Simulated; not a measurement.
# F-GaN-H chair bilayer (AB) in a perpendicular field

Aim: how the F-GaN-H chair bilayer (AB) screens a field along its normal, and what the field does to its bands. A positive field points along +c.

Calculated with an electronic-structure code; plane-wave DFT, PBE-D3(BJ), built-in PAW.

## 1. Starting point

The cell holds 8 atoms: 2 H, 2 N, 2 Ga and 2 F. Its edges and angles: a = 3.184 Å, b = 3.184 Å, c = 49.807 Å, α = 90.0°, β = 90.0°, γ = 120.0°. Regions: layer 1: F-GaN-H chair, 4 atoms (1 H, 1 N, 1 Ga and 1 F); layer 2: F-GaN-H chair, 4 atoms (1 H, 1 N, 1 Ga and 1 F). Vacuum lies along c.

## 2. Relaxation

The starting cell is a guess, so the in-plane lattice and the atoms are relaxed first, with the slab cut off from its images along the normal.

File input.yaml:

```yaml
crystal:
  lattice:
    - [3.1845, 0.0, 0.0]
    - [-1.59225, 2.7578578984, 0.0]
    - [0.0, 0.0, 49.8066666672]
  atoms:
    - { symbol: H, position: [0.6666666667, 0.3333333333, 0.405568197] }
    - { symbol: "N", position: [0.6666666667, 0.3333333333, 0.4260473832] }
    - { symbol: Ga, position: [0.3333333333, 0.6666666667, 0.4389639941] }
    - { symbol: F, position: [0.3333333333, 0.6666666667, 0.4749029581] }
    - { symbol: H, position: [0.0, 0.0, 0.5250970419] }
    - { symbol: "N", position: [0.0, 0.0, 0.5455762281] }
    - { symbol: Ga, position: [0.6666666667, 0.3333333333, 0.558492839] }
    - { symbol: F, position: [0.6666666667, 0.3333333333, 0.594431803] }
  periodic: [true, true, false]
kpoints:
  mp_grid: { grid: [12, 12, 1] }
hamiltonian:
  xc: pbe
  dispersion: d3bj
scf:
  occupations: { method: fermi_dirac, width: 0.05 }
  convergence: { dr2_threshold: 1.0e-09 }
relax:
  f_tol: 0.004
  max_steps: 90
  cell: {}
output:
  write_potential: true
  write_density: true
  volumetric_format: npy
```

Command:

```bash
$ dft run input.yaml --threads 2 --pin off --max-ram 3072MiB --backend cpu --events-out ev --progress --plain --runs-dir out
```

Numbers of over 12 decimals in the logs are rounded to 6 here.

What it wrote:

```text
Warning: relax.cell: scf.convergence.dr2_threshold = 1e-9 eV is looser than the 2.12416424399e-10 eV advised for a relaxation that steers and ends on the stress (1e-10 eV for each atom of the cell: 8, times the square of relax.cell.stress_2d_tol = 0.05 N/m over 19.4 Å (the atoms' height at the walk's start and 5 Å past either face), 2.576e-2 GPa, over a crystal's default 0.05). What an SCF threshold leaves in a stress goes as its square root, and in the free energy as the threshold itself, and one threshold admits the most on a small cell: [figures from the program's tests cut] Set scf.convergence.dr2_threshold to 2.12416424399e-10 eV or tighter. [rest of the remark cut]
Engine: dft, aarch64-unknown-linux-gnu
Pseudopotentials: kind: paw
Pseudopotential: H, paw, valence charge 1, recommended cutoff 420 eV (normal), H.paw
Pseudopotential: N, paw, valence charge 5, recommended cutoff 420 eV (normal), N.paw
Pseudopotential: Ga, paw, valence charge 13, recommended cutoff 420 eV (normal), Ga.paw
Pseudopotential: F, paw, valence charge 7, recommended cutoff 420 eV (normal), F.paw
Functional definition: PBE
  parameter kappa = 0.804
  parameter beta = 0.066725
  exchange = pbe_x(kappa = kappa, mu = beta*pi^2/3)
  correlation = pbe_c(beta = beta)
Crystal: 8 atoms, lattice volume = 437.422 Å³
Basis set: ecut = 420 eV, 8627 PW (Γ), exchange–correlation on 48×48×720 points (8 copies of the dense FFT grid, shifted against one another)
Bands: 34, of which v1, the nominal top of the filled ones, is band 26 counted from 1 (25 counted from 0)
Symmetry: 6 space group operations
Space group: P3m1 (ITA 156), of the structure as read, at distance tolerance 7.6e-5 Å
k-points: 19 of 144 (time reversal used)
Non-local potential: H, projectors of the file, l = 0: 2, l = 1: 1
Non-local potential: N, projectors of the file, l = 0: 2, l = 1: 2, l = 2: 1
Non-local potential: Ga, projectors of the file, l = 0: 2, l = 1: 2, l = 2: 3, l = 3: 1
Non-local potential: F, projectors of the file, l = 0: 2, l = 1: 2, l = 2: 1
PAW form: soft (Blöchl's): semilocal exchange-correlation on the pseudo side does not see the compensation charge
PAW one-centre angular grid: H, 110 points (default); XC on 64 Gauss nodes
PAW one-centre angular grid: N, 110 points (default); XC on 64 Gauss nodes
PAW one-centre angular grid: Ga, 590 points (default); XC on 64 Gauss nodes
PAW one-centre angular grid: F, 110 points (default); XC on 64 Gauss nodes
Initial density: superposition of atomic densities (neutral atoms: chi_scale 0, normalization atom), corrected by the library's trained network
Initial wavefunctions: pseudopotential atomic-orbital guess
Functional: x = pbe(κ = 0.804, μ = 0.219515), c = pbe(β = 0.066725)
SCF iter   1: F=—  HF=-9985.731812 eV  |F-HF|=—  |Δ(HF+E_count)|=         —  Δρ=2.88e-3  dr2=8.44e-1  ethr=1.77e-3  ⟨swp⟩=11.4  Hψ=4078  notcnv=0  defer=13
preconditioner: auto → Resta (q_TF=auto, 1.913 Å⁻¹)  ε∞=1.7  [insulator: Δε(μ)=0.578 eV  Ē_g=15.209 eV  σ=0.050 eV  W_gap=0.99  n_scr=30 (ndim 8)  ℏωp=12.8 eV  f_vac=0.769  D(μ)=0.01/eV (n_scr^D=0)  ε∞_Penn≈1.7  vacuum switching on, ρ_ref=1.7e-2 e/Å³]
SCF iter   2: F=—  HF=-9991.913236 eV  |F-HF|=—  |Δ(HF+E_count)|=    6.18e0  Δρ=1.36e-1  dr2=1.55e3  ethr=1.62e-3  ⟨swp⟩=4.0  Hψ=1235  notcnv=0  defer=26  recentre
preconditioner: auto → LDOS  [metal: Δε(μ)=0.010 eV  Ē_g=13.165 eV  σ=0.050 eV  W_gap=0.05  n_scr=30 (ndim 8)  ℏωp=12.8 eV  f_vac=0.770  D(μ)=5.26/eV (n_scr^D=22)  β→1.0]
SCF iter   3: F=—  HF=-9985.714348 eV  |F-HF|=—  |Δ(HF+E_count)|=    6.20e0  Δρ=2.59e-3  dr2=8.11e-1  ethr=1.62e-3  ⟨swp⟩=3.5  Hψ=1208  notcnv=0  defer=11
SCF iter   4: F=—  HF=-9985.688378 eV  |F-HF|=—  |Δ(HF+E_count)|=   2.60e-2  Δρ=2.46e-3  dr2=7.35e-1  ethr=1.56e-3  ⟨swp⟩=1.8  Hψ=856  notcnv=0  defer=31
SCF iter   5: F=—  HF=-9985.653395 eV  |F-HF|=—  |Δ(HF+E_count)|=   3.50e-2  Δρ=1.77e-3  dr2=3.85e-1  ethr=1.41e-3  ⟨swp⟩=2.3  Hψ=873  notcnv=0  defer=39
SCF iter   6: F=—  HF=-9985.655780 eV  |F-HF|=—  |Δ(HF+E_count)|=   2.38e-3  Δρ=2.33e-3  dr2=3.96e-1  ethr=7.40e-4  ⟨swp⟩=3.8  Hψ=1234  notcnv=0  defer=48
SCF iter   7: F=—  HF=-9985.645670 eV  |F-HF|=—  |Δ(HF+E_count)|=   1.01e-2  Δρ=9.20e-4  dr2=5.61e-2  ethr=7.40e-4  ⟨swp⟩=1.9  Hψ=749  notcnv=0  defer=48
SCF iter   8: F=—  HF=-9985.640252 eV  |F-HF|=—  |Δ(HF+E_count)|=   5.42e-3  Δρ=4.68e-4  dr2=1.22e-2  ethr=1.08e-4  ⟨swp⟩=4.0  Hψ=1008  notcnv=0  defer=48
SCF iter   9: F=—  HF=-9985.638780 eV  |F-HF|=—  |Δ(HF+E_count)|=   1.47e-3  Δρ=2.96e-4  dr2=6.37e-3  ethr=2.34e-5  ⟨swp⟩=3.0  Hψ=1011  notcnv=0  defer=42
SCF iter  10: F=—  HF=-9985.637256 eV  |F-HF|=—  |Δ(HF+E_count)|=   1.52e-3  Δρ=2.35e-4  dr2=3.16e-3  ethr=1.22e-5  ⟨swp⟩=3.3  Hψ=806  notcnv=0  defer=42
SCF iter  11: F=—  HF=-9985.637576 eV  |F-HF|=—  |Δ(HF+E_count)|=   3.20e-4  Δρ=4.09e-4  dr2=1.32e-2  ethr=6.07e-6  ⟨swp⟩=2.2  Hψ=798  notcnv=0  defer=44  recentre
SCF iter  12: F=—  HF=-9985.637395 eV  |F-HF|=—  |Δ(HF+E_count)|=   1.80e-4  Δρ=2.86e-4  dr2=5.92e-3  ethr=6.07e-6  ⟨swp⟩=2.4  Hψ=689  notcnv=0  defer=43
SCF iter  13: F=—  HF=-9985.637334 eV  |F-HF|=—  |Δ(HF+E_count)|=   6.17e-5  Δρ=2.26e-4  dr2=3.41e-3  ethr=6.07e-6  ⟨swp⟩=2.0  Hψ=670  notcnv=0  defer=43
SCF iter  14: F=—  HF=-9985.637276 eV  |F-HF|=—  |Δ(HF+E_count)|=   5.78e-5  Δρ=1.51e-4  dr2=1.57e-3  ethr=6.07e-6  ⟨swp⟩=1.6  Hψ=616  notcnv=0  defer=43
SCF iter  15: F=—  HF=-9985.637217 eV  |F-HF|=—  |Δ(HF+E_count)|=   5.93e-5  Δρ=4.06e-5  dr2=1.31e-4  ethr=3.01e-6  ⟨swp⟩=1.9  Hψ=681  notcnv=0  defer=42
SCF iter  16: F=—  HF=-9985.637213 eV  |F-HF|=—  |Δ(HF+E_count)|=   3.83e-6  Δρ=1.61e-5  dr2=2.79e-5  ethr=2.52e-7  ⟨swp⟩=1.9  Hψ=835  notcnv=0  defer=42
SCF iter  17: F=—  HF=-9985.637127 eV  |F-HF|=—  |Δ(HF+E_count)|=   8.55e-5  Δρ=4.39e-6  dr2=2.20e-7  ethr=5.36e-8  ⟨swp⟩=1.8  Hψ=649  notcnv=0  defer=42
SCF iter  18: F=—  HF=-9985.637063 eV  |F-HF|=—  |Δ(HF+E_count)|=   6.42e-5  Δρ=3.94e-6  dr2=4.05e-7  ethr=4.23e-10  ⟨swp⟩=2.9  Hψ=1244  notcnv=0  defer=44
SCF iter  19: F=—  HF=-9985.637063 eV  |F-HF|=—  |Δ(HF+E_count)|=   3.45e-7  Δρ=2.43e-6  dr2=3.65e-8  ethr=4.23e-10  ⟨swp⟩=2.7  Hψ=980  notcnv=0  defer=44
SCF iter  20: F=—  HF=-9985.637063 eV  |F-HF|=—  |Δ(HF+E_count)|=   2.07e-8  Δρ=1.17e-6  dr2=1.86e-8  ethr=7.01e-11  ⟨swp⟩=2.8  Hψ=1119  notcnv=0  defer=44
SCF iter  21: F=—  HF=-9985.637063 eV  |F-HF|=—  |Δ(HF+E_count)|=   2.19e-8  Δρ=3.38e-7  dr2=3.08e-9  ethr=3.59e-11  ⟨swp⟩=2.4  Hψ=739  notcnv=0  defer=44
[...]
relax step  10: F+E_penalty+E_count = -9985.79478172 eV  Δ(F+E_penalty+E_count) = -1.637e-2 eV  max|allowed force component| = 3.083e-3 eV/Å  Δτ_max = 0.0000 Å  P = +0.345 N/m  Ω = 453.652 Å³  fix = [c, alpha, beta]  reactions: c +0.000 N/m  stress off target by 3.45e-1 N/m on what of the cell is left free  SCF on the basis re-selected at this cell (its energy is not comparable with the rows above)  (14 SCF iters)
relax step  11: F+E_penalty+E_count = -9985.79434861 eV  Δ(F+E_penalty+E_count) = +4.331e-4 eV  max|allowed force component| = 2.620e-3 eV/Å  Δτ_max = 0.0011 Å  P = +0.137 N/m  Ω = 454.525 Å³  energy of the carried Pulay correction = -6.922e-4 eV  fix = [c, alpha, beta]  reactions: c +0.000 N/m  (9 SCF iters, accepted)
relax step  12: F+E_penalty+E_count = -9985.79393809 eV  Δ(F+E_penalty+E_count) = +4.105e-4 eV  max|allowed force component| = 4.086e-4 eV/Å  Δτ_max = 0.0008 Å  P = -0.003 N/m  Ω = 455.096 Å³  energy of the carried Pulay correction = -1.150e-3 eV  fix = [c, alpha, beta]  reactions: c -0.000 N/m  (8 SCF iters, accepted)
iter 1 solved again at ethr=5.30e-7 eV; its pass at ethr=3.10e-3 eV (dr2=2.76e-4 eV) is discarded
SCF iter   1: F=—  HF=-9985.792695 eV  |F-HF|=—  |Δ(HF+E_count)|=         —  Δρ=7.52e-5  dr2=1.86e-4  ethr=5.30e-7  ⟨swp⟩=5.2  Hψ=7077  notcnv=0
preconditioner: auto → LDOS  [metal: Δε(μ)=0.074 eV  Ē_g=14.719 eV  σ=0.050 eV  W_gap=0.32  n_scr=30 (ndim 8)  ℏωp=12.6 eV  f_vac=0.783  D(μ)=1.62/eV (n_scr^D=12)  β→1.0]
SCF iter   2: F=—  HF=-9985.795339 eV  |F-HF|=—  |Δ(HF+E_count)|=   2.64e-3  Δρ=3.15e-5  dr2=1.10e-4  ethr=3.58e-7  ⟨swp⟩=2.8  Hψ=855  notcnv=0  defer=2
SCF iter   3: F=—  HF=-9985.795247 eV  |F-HF|=—  |Δ(HF+E_count)|=   9.20e-5  Δρ=1.44e-5  dr2=2.65e-5  ethr=2.12e-7  ⟨swp⟩=2.0  Hψ=746  notcnv=0  defer=3
SCF iter   4: F=—  HF=-9985.795179 eV  |F-HF|=—  |Δ(HF+E_count)|=   6.82e-5  Δρ=9.59e-6  dr2=9.45e-6  ethr=5.10e-8  ⟨swp⟩=1.5  Hψ=689  notcnv=0  defer=3
SCF iter   5: F=—  HF=-9985.795234 eV  |F-HF|=—  |Δ(HF+E_count)|=   5.47e-5  Δρ=5.28e-6  dr2=2.69e-6  ethr=1.82e-8  ⟨swp⟩=2.1  Hψ=733  notcnv=0  defer=3
SCF iter   6: F=—  HF=-9985.795211 eV  |F-HF|=—  |Δ(HF+E_count)|=   2.25e-5  Δρ=3.64e-6  dr2=1.54e-7  ethr=5.16e-9  ⟨swp⟩=2.0  Hψ=706  notcnv=0  defer=3
SCF iter   7: F=—  HF=-9985.795211 eV  |F-HF|=—  |Δ(HF+E_count)|=   4.33e-7  Δρ=7.53e-7  dr2=4.22e-9  ethr=2.96e-10  ⟨swp⟩=2.4  Hψ=878  notcnv=0  defer=3
SCF iter   8: F=—  HF=-9985.795212 eV  |F-HF|=—  |Δ(HF+E_count)|=   9.45e-7  Δρ=3.98e-7  dr2=1.09e-8  ethr=1.92e-12  ⟨swp⟩=20.2  Hψ=6161  notcnv=0
SCF iter   9: F=—  HF=-9985.795212 eV  |F-HF|=—  |Δ(HF+E_count)|=   6.03e-7  Δρ=1.77e-7  dr2=4.39e-9  ethr=8.12e-12  ⟨swp⟩=1.2  Hψ=644  notcnv=0
iter 10 met the thresholds in force, and the SCF goes on: an eigenvalue changes by 2.55 meV, over its tolerance of 1.04 meV (output.eigenvalues, Limitations)
SCF iter  10: F=-9985.795213 eV  HF=-9985.795213 eV  |F-HF|=1.70e-8  |Δ(HF+E_count)|=   2.04e-7  Δρ=6.50e-8  dr2=4.74e-11  ethr=1.92e-12  ⟨swp⟩=12.6  Hψ=4360  notcnv=0
SCF iter  11: F=-9985.795213 eV  HF=-9985.795213 eV  |F-HF|=6.84e-10  |Δ(HF+E_count)|=   1.66e-8  Δρ=3.59e-8  dr2=1.04e-11  ethr=1.00e-12  ⟨swp⟩=9.5  Hψ=4133  notcnv=0
SCF 13 converged in 11 iterations: F = -9985.795213 eV  dr2 = 1.04e-11
relax step  13: F+E_penalty+E_count = -9985.79521258 eV  Δ(F+E_penalty+E_count) = -1.274e-3 eV  max|allowed force component| = 4.503e-4 eV/Å  Δτ_max = 0.0000 Å  P = +0.007 N/m  Ω = 455.096 Å³  fix = [c, alpha, beta]  reactions: c +0.000 N/m  stress off target by 7.17e-3 N/m on what of the cell is left free  SCF on the basis re-selected at this cell (its energy is not comparable with the rows above)  (11 SCF iters)
basis re-selected at this cell: Δ(F+E_penalty+E_count) = -1.274e-3 eV, ΔP = +0.010 N/m vs the last step (what re-selecting the basis moved, of the pressure what is left beyond the Pulay correction that the steps carried, after the strain that the cell walked since its last selection, with what the two solves' SCF thresholds leave and, on support functions, any second-order correction that the steps lacked; it is no m [...]
WARN: The output density's exchange-correlation potential varies sharply where the density is thin. Do not read a vacuum level from v_tot or v_xc, or from such a field of the output density. On a cell that repeats whose density bears no net charge and no dipole along the vacuum's axis use v_es (v_loc + v_h of the components); under efield.dipole_correction with no amplitude use v_es + v_field, which holds any externa [...]
SCF converged after 11 iterations
an eigenvalue changed by more than its tolerance at an iteration that met the thresholds in force, so the SCF went on 1 time: the last check found none over its tolerance
Free energy (F): -9985.795213 eV
Harris-Foulkes:  -9985.795213 eV  (|F-HF|=6.84e-10)
Internal energy: -9985.781609 eV  (E = F + TS)
E sigma→0 (E₀):  -9985.788411 eV
Entropy (-TS):   -0.013604 eV (-1.700 meV/atom)
Fermi energy:    -6.413302 eV
--- Per-component energies (eV) ---
  E_band       = -871.079266
  E_kinetic    = 930.908712
  E_local      = -254675.756948  (includes V_loc(G=0)·N_el)
  E_nonlocal   = 1101.385477
  E_hartree    = 126638.346350
  E_xc         = -431.719978
  E_vxc        = -491.307243  (∫ρ·V_xc dr)
  E_paw        = -4645.579072  (= ΣΔE_a)
  E_vpaw       = -1013.002975  (= ΣTr[D̂ρ^β])
  E_aug_tail   = 0.001639  (compensation charges beyond the density's cutoff)
  E_ewald      = 121097.360701
  E_disp       = -0.728489  (pairwise vdW)
  E_smearing   = -0.013604  (= −TS)
  E_closure    = -0.000000  (closes the sum)
  Σ components = -9985.795213   (vs F -9985.795213, Δ=0.00e0)
--- Forces (eV/Å), atoms counted from 1 ---
  atom   1  H     -0.00000000     0.00000000     0.00002869
  atom   2  N     -0.00000000    -0.00000000     0.00017129
  atom   3  Ga     0.00000000     0.00000000     0.00004060
  atom   4  F     -0.00000000     0.00000000     0.00010900
  atom   5  H     -0.00000000     0.00000000    -0.00002707
  atom   6  N      0.00000000    -0.00000000    -0.00004001
  atom   7  Ga     0.00000000     0.00000000     0.00016947
  atom   8  F      0.00000000     0.00000000    -0.00045001
  max |Σ_I F_I| component: 1.97e-6 eV/Å
--- 2D stress c σ (N/m, compression-positive) ---
        0.007175      -0.000000      -0.000000
       -0.000000       0.007175       0.000000
       -0.000000       0.000000       0.000000
  P = ½ c Tr σ = 0.0072 N/m
--- Band table (eV; the first three rows and the last of 19) ---
  k-point 0: bands = [... 22 lower, -7.1019, -6.9927, -6.9927, -6.3756, -6.3756, -5.3505, -4.4703, -3.9812, ... 4 higher]
  k-point 1: bands = [... 22 lower, -7.2467, -7.0624, -6.7849, -6.5950, -6.4095, -5.1529, -4.3337, -3.8495, ... 4 higher]
  k-point 2: bands = [... 22 lower, -7.8261, -7.2611, -6.8838, -6.4839, -6.1613, -4.6322, -3.9357, -3.4679, ... 4 higher]
  k-point 18: bands = [... 22 lower, -9.8896, -8.1142, -7.2367, -7.1677, -1.7526, -1.6373, -1.5938, -1.5680, ... 4 higher]
  the weakly bound empty levels are not read free of the cell's end (no_gap_told)
--- Relaxed structure (11 steps of the walk, 9 accepted, 2 SCFs on fresh bases) ---
  F+E_penalty+E_count = -9985.79521258 eV   max|allowed force component| = 4.503e-4 eV/Å   (the final SCF, on the basis selected at the relaxed cell)
  cell:  # Å, volume = 455.0964 Å³
    - [3.248199, 0, 0]
    - [-1.624100, 2.813023, 0]
    - [0, 0, 49.8066666672]
  atoms:
    - { symbol: H, position: [0.666667, 0.333333, 0.414317] }
    - { symbol: N, position: [0.666667, 0.333333, 0.434961] }
    - { symbol: Ga, position: [0.333333, 0.666667, 0.447374] }
    - { symbol: F, position: [0.333333, 0.666667, 0.482798] }
    - { symbol: H, position: [-3.273032311603611e-17, -1.8503717076008872e-17, 0.516804] }
    - { symbol: N, position: [-3.2589035119138443e-17, -1.8503717076008875e-17, 0.537405] }
    - { symbol: Ga, position: [0.666667, 0.333333, 0.550144] }
    - { symbol: F, position: [0.666667, 0.333333, 0.585279] }
```

Elapsed: 3.9 min, on 2 threads of Arm Neoverse V2, shared host; peak memory 0.76 GiB; 7.7 min of CPU time.

Relaxation path:

```csv
step,energy less that of the first step (eV),largest force component (eV/Å),volume (Å³)
1,0.0000,1.0720,437.42
2,-0.0957,0.6012,446.56
3,-0.1394,0.0456,452.49
4,-0.1386,0.0648,453.90
5,-0.1359,0.5287,454.22
6,-0.1405,0.0107,453.83
7,-0.1414,0.0079,453.63
8,-0.1404,0.1492,453.63
9,-0.1414,0.0004,453.65
10*,-0.1577,0.0031,453.65
11,-0.1573,0.0026,454.52
12,-0.1569,0.0004,455.10
13*,-0.1581,0.0004,455.10
```

Relaxation steps marked * repeat the geometry before them on a plane-wave basis chosen anew for their cell, so energy and pressure can jump there. Relaxation steps 5, 8 were tried and not accepted.

The run keeps the 6 symmetry operations that it works with, so distortions that break them were not tested.

```csv
cell as run,before,after,change
a (Å),3.184,3.248,+2.0 %
b (Å),3.184,3.248,+2.0 %
```

The atoms that moved most (Å, along periodic axes as changes of fractional coordinates times the final cell, across vacuum about the mean position):

```csv
atom,dx,dy,dz,length
F8,0.000,0.000,-0.456,0.456
N2,0.000,0.000,0.444,0.444
H1,0.000,0.000,0.436,0.436
Ga3,0.000,0.000,0.419,0.419
Ga7,0.000,0.000,-0.416,0.416
H5,0.000,0.000,-0.413,0.413
N6,0.000,0.000,-0.407,0.407
F4,0.000,0.000,0.393,0.393
```

Numbers from this step:

```
energy at zero smearing : -9985.7884 eV
```

The lattice constant a goes from 3.184 to 3.248 Å.

(Part 1 of 3 ends here.)

[Logs are printed without paths, hosts, clocks, repeated set-up lines and the standing remarks that a program may print on its own settings, such as how far it seeks lower states.]

[Hosts, paths, dates, database ids (printed as entryN), source tags and the programs' standing remarks are cut or masked in the printed files.]

[Maps of the electrostatic potential energy from the program leave out the sawtooth potential of an applied field or a dipole correction, so their vacuum need not be flat; planar profiles and work functions include it.]
